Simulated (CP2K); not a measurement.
# Near-edge X-ray absorption of phosphine by TDDFT, part 2 of 2

Aim: the absorption lines of gas-phase phosphine (P L₂,₃ edge), atom by atom, and how they depend on functional, basis and the core-level correction.

CP2K 2026.2; core excitations of phosphine by linear-response TDDFT with core-valence separation.

So far. Step 4 (GW2X correction, P L₂,₃ edge): The lowest line over the strength cut lies at 132.57 eV, against 129.93 eV (PBEh(45%), aug-cc-pVTZ). Step 5 (Another functional, P L₂,₃ edge): The lowest line over the strength cut lies at 122.25 eV, against 129.93 eV (PBEh(45%), aug-cc-pVTZ).

### Step 6. Another functional, P L₂,₃ edge

Level of this step: core excitations by linear-response TDDFT with core-valence separation, all-electron GAPW, PBE0, spin-orbit coupling (CP2K).

Changed: functional from PBEh(45%) to PBE0.

Contents of run.inp:

```
&GLOBAL
  PROJECT mol
  RUN_TYPE ENERGY
  PRINT_LEVEL LOW
  PREFERRED_DIAG_LIBRARY SCALAPACK
&END GLOBAL
&FORCE_EVAL
  &DFT
    BASIS_SET_FILE_NAME EMSL_BASIS_SETS
    POTENTIAL_FILE_NAME POTENTIAL
    AUTO_BASIS RI_XAS MEDIUM
    CHARGE 0
    &MGRID
      CUTOFF 300
      REL_CUTOFF 50
      NGRIDS 5
    &END MGRID
    &QS
      METHOD GAPW
    &END QS
    &POISSON
      PERIODIC NONE
      PSOLVER WAVELET
    &END POISSON
    &SCF
      SCF_GUESS ATOMIC
      EPS_SCF 1.0E-07
      MAX_SCF 60
    &END SCF
    &RELATIVISTIC
      METHOD ZORA
      ZORA_TYPE MP
      TRANSFORMATION ATOM
    &END RELATIVISTIC
    &XC
      &XC_FUNCTIONAL
        &HYB_GGA_XC_PBEH
        &END HYB_GGA_XC_PBEH
      &END XC_FUNCTIONAL
      &HF
        FRACTION 0.25
        &MEMORY
          MAX_MEMORY 3000
        &END MEMORY
      &END HF
    &END XC
    &XAS_TDP
      &DONOR_STATES
        DEFINE_EXCITED BY_INDEX
        ATOM_LIST 1
        STATE_TYPES 2p
        N_SEARCH 5
        LOCALIZE
      &END DONOR_STATES
      TAMM_DANCOFF T
      N_EXCITED 16
      EXCITATIONS RCS_SINGLET
      EXCITATIONS RCS_TRIPLET
      SOC
      GRID P 150 200
      &KERNEL
        RI_REGION 3
        &XC_FUNCTIONAL
          &HYB_GGA_XC_PBEH
          &END HYB_GGA_XC_PBEH
        &END XC_FUNCTIONAL
        &EXACT_EXCHANGE
          FRACTION 0.25
        &END EXACT_EXCHANGE
      &END KERNEL
    &END XAS_TDP
    &LOCALIZE
    &END LOCALIZE
  &END DFT
  &SUBSYS
    &CELL
      ABC 11 11 11
      PERIODIC NONE
    &END CELL
    &TOPOLOGY
      &CENTER_COORDINATES
      &END CENTER_COORDINATES
    &END TOPOLOGY
    &COORD
      P     0.041190   -0.014238    0.591916
      H    -0.484779    1.094283   -0.138334
      H     1.164057   -0.129619   -0.282484
      H    -0.720467   -0.950426   -0.171098
    &END COORD
    &KIND P
      BASIS_SET aug-cc-pVTZ
      POTENTIAL ALL
    &END KIND
    &KIND H
      BASIS_SET aug-cc-pVTZ
      POTENTIAL ALL
    &END KIND
  &END SUBSYS
&END FORCE_EVAL
```

On the command line:

```sh
$ OMP_NUM_THREADS=2 cp2k.psmp -i run.inp -o run.out
```

Numbers of over 12 decimals in the logs are rounded to 6 here.

Output:

```text
 [... SCF ...]
 Total energy:                                              -344.164208
 [...]
  # Start of calculations for donor state of type 2p for atom   1 of kind P
    The following localized MO(s) have been associated with the donor state(s)
    based on the overlap with the components of a minimal STO basis:
                                             Spin   MO index     overlap(sum)
                                                1          3          1.17946
[...]
1         5      1.010
    Calculations done:
    First singlet XAS excitation energy (eV):                127.053786
    First triplet XAS excitation energy (eV):                126.766601
    First SOC XAS excitation energy (eV):                    126.548801
  !===========================================================================!
  !     End of TDDFPT driven X-rays absorption spectroscopy calculations      !
  !===========================================================================!
 ENERGY| Total FORCE_EVAL ( QS ) energy [hartree]           -344.164208
```

The job ended after 28 s (2 threads of Arm Neoverse V1, shared host; peak memory 1.2 GiB).

The lowest line over the strength cut lies at 126.67 eV, against 129.93 eV (PBEh(45%), aug-cc-pVTZ).

### Step 7. GW2X on another functional, P L₂,₃ edge

Changed: functional from PBEh(45%) to PBE0 and GW2X switched on. The orbitals of the earlier run with this functional and basis are copied in, so most of the SCF is skipped.

Contents of run.inp:

```
&GLOBAL
  PROJECT mol
  RUN_TYPE ENERGY
  PRINT_LEVEL LOW
  PREFERRED_DIAG_LIBRARY SCALAPACK
&END GLOBAL
&FORCE_EVAL
  &DFT
    BASIS_SET_FILE_NAME EMSL_BASIS_SETS
    POTENTIAL_FILE_NAME POTENTIAL
    AUTO_BASIS RI_XAS MEDIUM
    CHARGE 0
    &MGRID
      CUTOFF 300
      REL_CUTOFF 50
      NGRIDS 5
    &END MGRID
    &QS
      METHOD GAPW
    &END QS
    &POISSON
      PERIODIC NONE
      PSOLVER WAVELET
    &END POISSON
    &SCF
      SCF_GUESS RESTART
      EPS_SCF 1.0E-07
      MAX_SCF 60
    &END SCF
    &RELATIVISTIC
      METHOD ZORA
      ZORA_TYPE MP
      TRANSFORMATION ATOM
    &END RELATIVISTIC
    &XC
      &XC_FUNCTIONAL
        &HYB_GGA_XC_PBEH
        &END HYB_GGA_XC_PBEH
      &END XC_FUNCTIONAL
      &HF
        FRACTION 0.25
        &MEMORY
          MAX_MEMORY 3000
        &END MEMORY
      &END HF
    &END XC
    &XAS_TDP
      &DONOR_STATES
        DEFINE_EXCITED BY_INDEX
        ATOM_LIST 1
        STATE_TYPES 2p
        N_SEARCH 5
        LOCALIZE
      &END DONOR_STATES
      TAMM_DANCOFF T
      N_EXCITED 16
      EXCITATIONS RCS_SINGLET
      EXCITATIONS RCS_TRIPLET
      SOC
      GRID P 150 200
      &KERNEL
        RI_REGION 3
        &XC_FUNCTIONAL
          &HYB_GGA_XC_PBEH
          &END HYB_GGA_XC_PBEH
        &END XC_FUNCTIONAL
        &EXACT_EXCHANGE
          FRACTION 0.25
        &END EXACT_EXCHANGE
      &END KERNEL
      &GW2X
      &END GW2X
    &END XAS_TDP
    &LOCALIZE
    &END LOCALIZE
  &END DFT
  &SUBSYS
    &CELL
      ABC 11 11 11
      PERIODIC NONE
    &END CELL
    &TOPOLOGY
      &CENTER_COORDINATES
      &END CENTER_COORDINATES
    &END TOPOLOGY
    &COORD
      P     0.041190   -0.014238    0.591916
      H    -0.484779    1.094283   -0.138334
      H     1.164057   -0.129619   -0.282484
      H    -0.720467   -0.950426   -0.171098
    &END COORD
    &KIND P
      BASIS_SET aug-cc-pVTZ
      POTENTIAL ALL
    &END KIND
    &KIND H
      BASIS_SET aug-cc-pVTZ
      POTENTIAL ALL
    &END KIND
  &END SUBSYS
&END FORCE_EVAL
```

Output:

```text
 [... SCF ...]
 Total energy:                                              -344.164208
 [...]
  # Start of calculations for donor state of type 2p for atom   1 of kind P
    The following localized MO(s) have been associated with the donor state(s)
    based on the overlap with the components of a minimal STO basis:
                                             Spin   MO index     overlap(sum)
                                                1          3          1.17946
[...]
First SOC XAS excitation energy (eV):                    133.970976
    Ionization potentials for XPS (GW2X + SOC):              137.197331
                                                             136.394670
                                                             136.419080
  !===========================================================================!
  !     End of TDDFPT driven X-rays absorption spectroscopy calculations      !
  !===========================================================================!
 ENERGY| Total FORCE_EVAL ( QS ) energy [hartree]           -343.624817
```

Wall time 16 s (2 threads); peak memory 1.3 GiB.

The closing ENERGY line (-343.625 Ha) differs from the SCF total energy (-344.164 Ha); it is printed after the GW2X step and isn't used here.

The lowest line over the strength cut lies at 134.13 eV, against 129.93 eV (PBEh(45%), aug-cc-pVTZ).

Core ionisation energies at this level: P1 136.39/136.42/137.20 eV; the 2p½ level lies 0.79 eV above the 2p3/2 pair.

### Step 8. Another basis, P L₂,₃ edge

Changed: basis from aug-cc-pVTZ to aug-cc-pVDZ.

Contents of run.inp:

```
&GLOBAL
  PROJECT mol
  RUN_TYPE ENERGY
  PRINT_LEVEL LOW
  PREFERRED_DIAG_LIBRARY SCALAPACK
&END GLOBAL
&FORCE_EVAL
  &DFT
    BASIS_SET_FILE_NAME EMSL_BASIS_SETS
    POTENTIAL_FILE_NAME POTENTIAL
    AUTO_BASIS RI_XAS MEDIUM
    CHARGE 0
    &MGRID
      CUTOFF 300
      REL_CUTOFF 50
      NGRIDS 5
    &END MGRID
    &QS
      METHOD GAPW
    &END QS
    &POISSON
      PERIODIC NONE
      PSOLVER WAVELET
    &END POISSON
    &SCF
      SCF_GUESS ATOMIC
      EPS_SCF 1.0E-07
      MAX_SCF 60
    &END SCF
    &RELATIVISTIC
      METHOD ZORA
      ZORA_TYPE MP
      TRANSFORMATION ATOM
    &END RELATIVISTIC
    &XC
      &XC_FUNCTIONAL
        &HYB_GGA_XC_PBEH
          _BETA 0.45
        &END HYB_GGA_XC_PBEH
      &END XC_FUNCTIONAL
      &HF
        FRACTION 0.45
        &MEMORY
          MAX_MEMORY 3000
        &END MEMORY
      &END HF
    &END XC
    &XAS_TDP
      &DONOR_STATES
        DEFINE_EXCITED BY_INDEX
        ATOM_LIST 1
        STATE_TYPES 2p
        N_SEARCH 5
        LOCALIZE
      &END DONOR_STATES
      TAMM_DANCOFF T
      N_EXCITED 16
      EXCITATIONS RCS_SINGLET
      EXCITATIONS RCS_TRIPLET
      SOC
      GRID P 150 200
      &KERNEL
        RI_REGION 3
        &XC_FUNCTIONAL
          &HYB_GGA_XC_PBEH
            _BETA 0.45
          &END HYB_GGA_XC_PBEH
        &END XC_FUNCTIONAL
        &EXACT_EXCHANGE
          FRACTION 0.45
        &END EXACT_EXCHANGE
      &END KERNEL
    &END XAS_TDP
    &LOCALIZE
    &END LOCALIZE
  &END DFT
  &SUBSYS
    &CELL
      ABC 11 11 11
      PERIODIC NONE
    &END CELL
    &TOPOLOGY
      &CENTER_COORDINATES
      &END CENTER_COORDINATES
    &END TOPOLOGY
    &COORD
      P     0.041190   -0.014238    0.591916
      H    -0.484779    1.094283   -0.138334
      H     1.164057   -0.129619   -0.282484
      H    -0.720467   -0.950426   -0.171098
    &END COORD
    &KIND P
      BASIS_SET aug-cc-pVDZ
      POTENTIAL ALL
    &END KIND
    &KIND H
      BASIS_SET aug-cc-pVDZ
      POTENTIAL ALL
    &END KIND
  &END SUBSYS
&END FORCE_EVAL
```

Output:

```text
 [... SCF ...]
 Total energy:                                              -344.192039
 [...]
  # Start of calculations for donor state of type 2p for atom   1 of kind P
    The following localized MO(s) have been associated with the donor state(s)
    based on the overlap with the components of a minimal STO basis:
                                             Spin   MO index     overlap(sum)
                                                1          3          1.46815
[...]
1         5      0.999
    Calculations done:
    First singlet XAS excitation energy (eV):                131.271108
    First triplet XAS excitation energy (eV):                130.949449
    First SOC XAS excitation energy (eV):                    130.744937
  !===========================================================================!
  !     End of TDDFPT driven X-rays absorption spectroscopy calculations      !
  !===========================================================================!
 ENERGY| Total FORCE_EVAL ( QS ) energy [hartree]           -344.192039
```

It took 20 s on 2 threads; peak memory 0.96 GiB.

The lowest line over the strength cut lies at 130.90 eV, against 129.93 eV (PBEh(45%), aug-cc-pVTZ).

```
              atom  energy (eV)  states  strength, one atom
P1 (bonded to 3 H)       130.90       2              0.0004
                         131.00       2              0.0039
                         131.02       2              0.0006
                         131.33       1              0.0023
```

### Step 9. Another basis, P L₂,₃ edge

Changed: basis from aug-cc-pVTZ to aug-pc-1.

Contents of run.inp:

```
&GLOBAL
  PROJECT mol
  RUN_TYPE ENERGY
  PRINT_LEVEL LOW
  PREFERRED_DIAG_LIBRARY SCALAPACK
&END GLOBAL
&FORCE_EVAL
  &DFT
    BASIS_SET_FILE_NAME EMSL_BASIS_SETS
    POTENTIAL_FILE_NAME POTENTIAL
    AUTO_BASIS RI_XAS MEDIUM
    CHARGE 0
    &MGRID
      CUTOFF 300
      REL_CUTOFF 50
      NGRIDS 5
    &END MGRID
    &QS
      METHOD GAPW
    &END QS
    &POISSON
      PERIODIC NONE
      PSOLVER WAVELET
    &END POISSON
    &SCF
      SCF_GUESS ATOMIC
      EPS_SCF 1.0E-07
      MAX_SCF 60
    &END SCF
    &RELATIVISTIC
      METHOD ZORA
      ZORA_TYPE MP
      TRANSFORMATION ATOM
    &END RELATIVISTIC
    &XC
      &XC_FUNCTIONAL
        &HYB_GGA_XC_PBEH
          _BETA 0.45
        &END HYB_GGA_XC_PBEH
      &END XC_FUNCTIONAL
      &HF
        FRACTION 0.45
        &MEMORY
          MAX_MEMORY 3000
        &END MEMORY
      &END HF
    &END XC
    &XAS_TDP
      &DONOR_STATES
        DEFINE_EXCITED BY_INDEX
        ATOM_LIST 1
        STATE_TYPES 2p
        N_SEARCH 5
        LOCALIZE
      &END DONOR_STATES
      TAMM_DANCOFF T
      N_EXCITED 16
      EXCITATIONS RCS_SINGLET
      EXCITATIONS RCS_TRIPLET
      SOC
      GRID P 150 200
      &KERNEL
        RI_REGION 3
        &XC_FUNCTIONAL
          &HYB_GGA_XC_PBEH
            _BETA 0.45
          &END HYB_GGA_XC_PBEH
        &END XC_FUNCTIONAL
        &EXACT_EXCHANGE
          FRACTION 0.45
        &END EXACT_EXCHANGE
      &END KERNEL
    &END XAS_TDP
    &LOCALIZE
    &END LOCALIZE
  &END DFT
  &SUBSYS
    &CELL
      ABC 11 11 11
      PERIODIC NONE
    &END CELL
    &TOPOLOGY
      &CENTER_COORDINATES
      &END CENTER_COORDINATES
    &END TOPOLOGY
    &COORD
      P     0.041190   -0.014238    0.591916
      H    -0.484779    1.094283   -0.138334
      H     1.164057   -0.129619   -0.282484
      H    -0.720467   -0.950426   -0.171098
    &END COORD
    &KIND P
      BASIS_SET aug-pc-1
      POTENTIAL ALL
    &END KIND
    &KIND H
      BASIS_SET aug-pc-1
      POTENTIAL ALL
    &END KIND
  &END SUBSYS
&END FORCE_EVAL
```

Output:

```text
 [... SCF ...]
 Total energy:                                              -344.202312
 [...]
  # Start of calculations for donor state of type 2p for atom   1 of kind P
    The following localized MO(s) have been associated with the donor state(s)
    based on the overlap with the components of a minimal STO basis:
                                             Spin   MO index     overlap(sum)
                                                1          3          1.46877
[...]
1         5      1.000
    Calculations done:
    First singlet XAS excitation energy (eV):                130.685500
    First triplet XAS excitation energy (eV):                130.326484
    First SOC XAS excitation energy (eV):                    130.122919
  !===========================================================================!
  !     End of TDDFPT driven X-rays absorption spectroscopy calculations      !
  !===========================================================================!
 ENERGY| Total FORCE_EVAL ( QS ) energy [hartree]           -344.202312
```

Elapsed: 19 s, on 2 threads; peak memory 0.96 GiB.

The lowest line over the strength cut lies at 130.29 eV, against 129.93 eV (PBEh(45%), aug-cc-pVTZ).

```
              atom  energy (eV)  states  strength, one atom
P1 (bonded to 3 H)       130.29       2              0.0005
                         130.40       2              0.0051
                         130.42       2              0.0013
                         130.74       1              0.0027
```

### Step 10. The P L₂,₃ edge level by level

```
           level  exact exchange (%)  P1 (eV)
             PBE                   0    122.4
            PBE0                  25    127.1
       PBEh(45%)                  45    130.1
     PBE0 + GW2X                  25    134.5
PBEh(45%) + GW2X                  45    132.7
```

First maxima of the broadened partial spectra.

### Step 11. Outcome

| Item | Value |
| --- | --- |
| P L₂,₃ edge, leading lines, PBEh(45%) + GW2X | P1 132.70 eV |

Lines are vertical, at one geometry, with no vibrational structure. GW2X ionisation energies and lines can be off by 1 to 2 eV either way, and a good line position may hide errors that cancel. Rydberg lines, and the discretised continuum above threshold, depend on the basis and the box.

[Banner, clock and machine lines of the logs are left out without a mark of their own.]

[Logs are printed without paths, hosts, clocks, repeated set-up lines and the standing remarks that a program may print on its own settings, such as how far it seeks lower states.]

[Hosts, paths, dates, database ids (printed as entryN), source tags and the programs' standing remarks are cut or masked in the printed files.]
